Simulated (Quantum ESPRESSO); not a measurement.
# 1T-SnSSe, 1 layer: a series in the field along the normal, part 2 of 4

Aim: how the results for 1T-SnSSe, 1 layer change with the field along the normal.

Quantum ESPRESSO 7.5; plane-wave DFT, PBE, GBRV ultrasoft pseudopotentials.

So far. Step 2 (Variable-cell relaxation of the reference):  The last row is no step: it is a fresh SCF in the final cell with a new plane-wave basis, +12 meV from the row before, a sign that the cell is biased by the basis (Pulay stress).

## (3) SCF with pw.x, 0 V/Å

The self-consistent run of this member.

Level of this step: plane-wave DFT, PBE, GBRV ultrasoft pseudopotentials (Quantum ESPRESSO 7.5).

Contents of m0.scf.in:

```
&control
  prefix = 'm0.scf'
  outdir = './out'
  pseudo_dir = './pseudo'
  calculation = 'scf'
  tprnfor = .true.
  tefield = .true.
  dipfield = .true.
/
&system
  ibrav = 0
  nat = 3
  ntyp = 3
  ecutwfc = 40
  ecutrho = 200
  occupations = 'smearing'
  smearing = 'fd'
  degauss = 0.002
  edir = 3
  emaxpos = 0.97
  eopreg = 0.04
  eamp = 0.0
  nbnd = 19
/
&electrons
  conv_thr = 1e-09
  mixing_beta = 0.4
  electron_maxstep = 120
  mixing_mode = 'plain'
/
ATOMIC_SPECIES
  Se  78.9710  se_pbe_v1.uspp.F.UPF
  Sn  118.7100  sn_pbe_v1.4.uspp.F.UPF
  S   32.0600  s_pbe_v1.4.uspp.F.UPF
CELL_PARAMETERS angstrom
  3.72505982100000 0.00000000000000 0.00000000000000
  -1.86252991000000 3.22599643500000 0.00000000000000
  0.00000000000000 0.00000000000000 19.04787102000000
ATOMIC_POSITIONS crystal
  Se  0.666666666700 0.333333333300 0.419577493900
  Sn  0.000000000000 0.000000000000 0.505032158500
  S   0.333333333300 0.666666666700 0.582189444300
K_POINTS automatic
  6 6 1 0 0 0
```

The run is started by

```console
$ OMP_NUM_THREADS=1 mpirun -n 4 pw.x -nk 2 -in m0.scf.in > m0.scf.out
```

The program printed:

```text
[banner, memory and clock lines left out]
Program PWSCF v.7.5 starts
[citation notice left out]

[...]
bravais-lattice index     =            0
     lattice parameter (alat)  =       7.0393  a.u.
     unit-cell volume          =    1544.6859 (a.u.)^3
     number of atoms/cell      =            3
     number of atomic types    =            3
     number of electrons       =        26.00
     number of Kohn-Sham states=           19
     kinetic-energy cutoff     =      40.0000  Ry
     charge density cutoff     =     200.0000  Ry
     scf convergence threshold =      1.0E-09
     mixing beta               =       0.4000
     number of iterations used =            8  plain     mixing
     Exchange-correlation=  SLA  PW   PBX  PBC
                           (   1   4   3   4   0   0   0)

[...]
PseudoPot. # 1 for Se read from file:
     ./pseudo/se_pbe_v1.uspp.F.UPF
     Pseudo is Ultrasoft + core correction, Zval =  6.0
     Generated by new atomic code, or converted to UPF format
     Using radial grid of  877 points,  6 beta functions with:
                l(1) =   0
                l(2) =   0
                l(3) =   1
                l(4) =   1
                l(5) =   2
                l(6) =   2
     Q(r) pseudized with  8 coefficients,  rinner =    1.300   1.300   1.300
                                                       1.300   1.300

     PseudoPot. # 2 for Sn read from file:
     ./pseudo/sn_pbe_v1.4.uspp.F.UPF
     Pseudo is Ultrasoft + core correction, Zval = 14.0
     Generated by new atomic code, or converted to UPF format
     Using radial grid of  891 points,  6 beta functions with:
                l(1) =   0
                l(2) =   0
                l(3) =   1
                l(4) =   1
                l(5) =   2
                l(6) =   2
     Q(r) pseudized with  8 coefficients,  rinner =    1.350   1.350   1.350
                                                       1.350   1.350

     PseudoPot. # 3 for S  read from file:
     ./pseudo/s_pbe_v1.4.uspp.F.UPF
     Pseudo is Ultrasoft + core correction, Zval =  6.0
     Generated by new atomic code, or converted to UPF format
     Using radial grid of  907 points,  6 beta functions with:
                l(1) =   0
                l(2) =   0
                l(3) =   1
                l(4) =   1
                l(5) =   2
                l(6) =   2
     Q(r) pseudized with  8 coefficients,  rinner =    1.300   1.300   1.300
                                                       1.300   1.300

     atomic species   valence    mass     pseudopotential
     Se                6.00    78.97100     Se( 1.00)
     Sn               14.00   118.71000     Sn( 1.00)
     S                 6.00    32.06000     S ( 1.00)

     No symmetry found

[...]
number of k points=    20  Fermi-Dirac smearing, width (Ry)=  0.0020
[...]
Dense  grid:    73663 G-vectors     FFT dimensions: (  32,  32, 180)

     Smooth grid:    52807 G-vectors     FFT dimensions: (  30,  30, 150)

     Initial potential from superposition of free atoms

     starting charge      24.9998, renormalised to      26.0000

     negative rho (up, down):  2.133E-04 0.000E+00

     Adding external electric field

     Computed dipole along edir(3) :
        Dipole                0.0716 Ry au,          0.1819 Debye
        Dipole field          0.0006 Ry au,

        Potential amp.       -0.0402 Ry
        Total length         34.5554 bohr

     Starting wfcs are   17 randomized atomic wfcs +    2 random wfcs

     per-process dynamical memory:    42.9 Mb

     Self-consistent Calculation

     iteration #  1     ecut=    40.00 Ry     beta= 0.40
     Davidson diagonalization with overlap
     ethr =  1.00E-02,  avg # of iterations =  7.6

     negative rho (up, down):  1.845E-04 0.000E+00

     Adding external electric field

     Computed dipole along edir(3) :
        Dipole               -0.1581 Ry au,         -0.4018 Debye
        Dipole field         -0.0013 Ry au,

        Potential amp.        0.0889 Ry
        Total length         34.5554 bohr

     total energy              =    -226.92780116 Ry
     estimated scf accuracy    <       0.50642298 Ry

     iteration #  2     ecut=    40.00 Ry     beta= 0.40
[...]
negative rho (up, down):  1.976E-04 0.000E+00

[...]
Dipole                0.2487 Ry au,          0.6322 Debye
[...]
total energy              =    -226.98153324 Ry
     estimated scf accuracy    <       0.11267791 Ry

     iteration #  3     ecut=    40.00 Ry     beta= 0.40
[...]
negative rho (up, down):  2.094E-04 0.000E+00

[...]
Dipole               -0.1093 Ry au,         -0.2779 Debye
[...]
total energy              =    -226.97914743 Ry
     estimated scf accuracy    <       0.24508157 Ry

     iteration #  4     ecut=    40.00 Ry     beta= 0.40
[...]
negative rho (up, down):  2.193E-04 0.000E+00

[...]
Dipole               -0.0460 Ry au,         -0.1168 Debye
[...]
total energy              =    -227.01059240 Ry
     estimated scf accuracy    <       0.01785565 Ry

     iteration #  5     ecut=    40.00 Ry     beta= 0.40
[...]
negative rho (up, down):  2.332E-04 0.000E+00

[...]
Dipole               -0.0388 Ry au,         -0.0987 Debye
[...]
total energy              =    -227.01205486 Ry
     estimated scf accuracy    <       0.00127737 Ry

     iteration #  6     ecut=    40.00 Ry     beta= 0.40
[...]
negative rho (up, down):  2.386E-04 0.000E+00

[...]
Dipole               -0.0441 Ry au,         -0.1122 Debye
[...]
total energy              =    -227.01221564 Ry
     estimated scf accuracy    <       0.00015422 Ry

[...]
iteration #  9     ecut=    40.00 Ry     beta= 0.40
[...]
negative rho (up, down):  2.444E-04 0.000E+00

[...]
Dipole               -0.0419 Ry au,         -0.1064 Debye
[...]
total energy              =    -227.01227580 Ry
     estimated scf accuracy    <       0.00000032 Ry

     iteration # 10     ecut=    40.00 Ry     beta= 0.40
[...]
negative rho (up, down):  2.450E-04 0.000E+00

[...]
Dipole               -0.0418 Ry au,         -0.1063 Debye
[...]
total energy              =    -227.01227588 Ry
     estimated scf accuracy    <       0.00000001 Ry

     iteration # 11     ecut=    40.00 Ry     beta= 0.40
[...]
negative rho (up, down):  2.454E-04 0.000E+00

[...]
Dipole               -0.0419 Ry au,         -0.1064 Debye
[...]
total energy              =    -227.01227590 Ry
     estimated scf accuracy    <          5.6E-09 Ry

     iteration # 12     ecut=    40.00 Ry     beta= 0.40
[...]
negative rho (up, down):  2.461E-04 0.000E+00

[...]
Dipole               -0.0418 Ry au,         -0.1063 Debye
[...]
End of self-consistent calculation

          k = 0.0000 0.0000 0.0000 (  6583 PWs)   bands (ev):

   -23.2641 -23.2641 -23.2240 -23.2059 -23.2059 -15.7745 -14.2570  -7.6185
    -3.3522  -2.9732  -2.9732  -2.0112  -2.0112  -0.2706   1.3264   2.8175
     2.8175   3.4877   3.8121

          k = 0.0000 0.1925 0.0000 (  6570 PWs)   bands (ev):

   -23.2767 -23.2511 -23.2175 -23.2117 -23.2054 -15.4887 -14.0568  -7.7052
    -4.4535  -3.4774  -3.3810  -3.1575  -2.1077   0.3247   2.0401   3.0812
     3.3695   3.9128   4.1970

[...]
the Fermi energy is    -1.5754 ev

!    total energy              =    -227.01227590 Ry
     estimated scf accuracy    <          2.5E-10 Ry
     smearing contrib. (-TS)   =      -0.00000000 Ry
     internal energy E=F+TS    =    -227.01227590 Ry

     The total energy is F=E-TS. E is the sum of the following terms:
     one-electron contribution =    -791.06653624 Ry
     hartree contribution      =     402.25998264 Ry
     xc contribution           =     -81.20881109 Ry
     ewald contribution        =     243.00307455 Ry
     electric field correction =       0.00001424 Ry

     convergence has been achieved in  12 iterations

     negative rho (up, down):  2.461E-04 0.000E+00

     Forces acting on atoms (cartesian axes, Ry/au):

     atom    1 type  1   force =     0.00000047    0.00000024   -0.00286040
     atom    2 type  2   force =    -0.00000102   -0.00000066   -0.00015521
     atom    3 type  3   force =     0.00000055    0.00000042    0.00301561

     Total force =     0.004159     Total SCF correction =     0.000022

[...]
```

Elapsed: 27 s, on 4 MPI ranks of Intel Xeon Platinum 8488C (Sapphire Rapids), shared host; peak memory 0.54 GiB; 1.8 min of CPU time.

Numbers from this step:

```
free energy                          : -3088.6594 eV
Fermi energy                         : -1.575 eV
dipole along the normal              : -0.02213 e·Å
valence top, on the run's zero       : -2.011 eV
conduction bottom, on the run's zero : -1.131 eV
gap by band count                    : 0.8805 eV
```

## (4) Potential by pp.x, 0 V/Å

plot_num = 11 writes the bare and Hartree potential, from which vacuum levels or, in a crystal, the mean potential are read.

Contents of m0.pot.in:

```
&inputpp
  prefix = 'm0.scf'
  outdir = './out'
  filplot = 'm0.pot.dat'
  plot_num = 11
/
```

The run is started by

```console
$ OMP_NUM_THREADS=1 mpirun -n 4 pp.x -in m0.pot.in > m0.pot.out
```

The program printed:

```text
[banner, memory and clock lines left out]
Program POST-PROC v.7.5 starts

          URL

     ./out/m0.scf.save/

     IMPORTANT: XC functional enforced from input :
     Exchange-correlation= PBE
                           (   1   4   3   4   0   0   0)
     Any further DFT definition will be discarded
     Please, verify this is what you really want

     negative rho (up, down):  2.461E-04 0.000E+00

     Adding external electric field

     Computed dipole along edir(3) :
        Dipole               -0.0418 Ry au,         -0.1063 Debye
        Dipole field         -0.0003 Ry au,

        Potential amp.        0.0235 Ry
        Total length         34.5554 bohr

     Calling punch_plot, plot_num =  11

     Adding external electric field

     Computed dipole along edir(3) :
        Dipole               -0.0418 Ry au,         -0.1063 Debye
        Dipole field         -0.0003 Ry au,

        Potential amp.        0.0235 Ry
        Total length         34.5554 bohr

     Writing data to file  m0.pot.dat
     Message from routine chdens:
     namelist plot not found or invalid, exiting
```

The job ended after 2.7 s (4 MPI ranks; peak memory 0.2 GiB).

Numbers from this step:

- slope of the potential above: 1.71e-5 eV/Å
- upper vacuum line continued to the top atoms, over the valence top: 6.236 eV
- slope of the potential below: -2.18e-5 eV/Å
- lower vacuum line continued to the bottom atoms, over the valence top: 5.902 eV
- vacuum level at the upper face over the valence top of the mesh: 6.236 eV
- vacuum level at the lower face over the valence top of the mesh: 5.902 eV

Electrostatic potential energy of an electron, with the sawtooth; zero at the highest filled level of the SCF mesh. Table of potential energy, planar mean by z:

```tsv
z (Å)	potential energy, planar mean (eV)
0.0	5.99
0.5	5.90
1.0	5.90
1.5	5.90
2.0	5.90
2.5	5.90
3.0	5.90
3.5	5.90
4.0	5.90
4.5	5.90
5.0	5.90
5.5	5.88
6.0	5.79
6.5	5.39
7.0	3.64
7.5	-3.62
8.0	-11.3
8.5	-5.87
9.0	-5.96
9.5	-11.7
10.0	-9.29
10.5	-5.02
11.0	-8.67
11.5	-3.21
12.0	3.96
12.5	5.76
13.0	6.13
13.5	6.21
14.0	6.23
14.5	6.23
15.0	6.24
15.5	6.24
16.0	6.24
16.5	6.24
17.0	6.24
17.5	6.24
18.0	6.24
18.5	6.22
```

[end of part 2 of 4]

[Logs are printed without paths, hosts, clocks, repeated set-up lines and the standing remarks that a program may print on its own settings, such as how far it seeks lower states.]

[Hosts, paths, dates, database ids (printed as entryN), source tags and the programs' standing remarks are cut or masked in the printed files.]

[Maps of the electrostatic potential energy from the unnamed code leave out the sawtooth potential of an applied field or a dipole correction, so their vacuum need not be flat; planar profiles and work functions include it.]
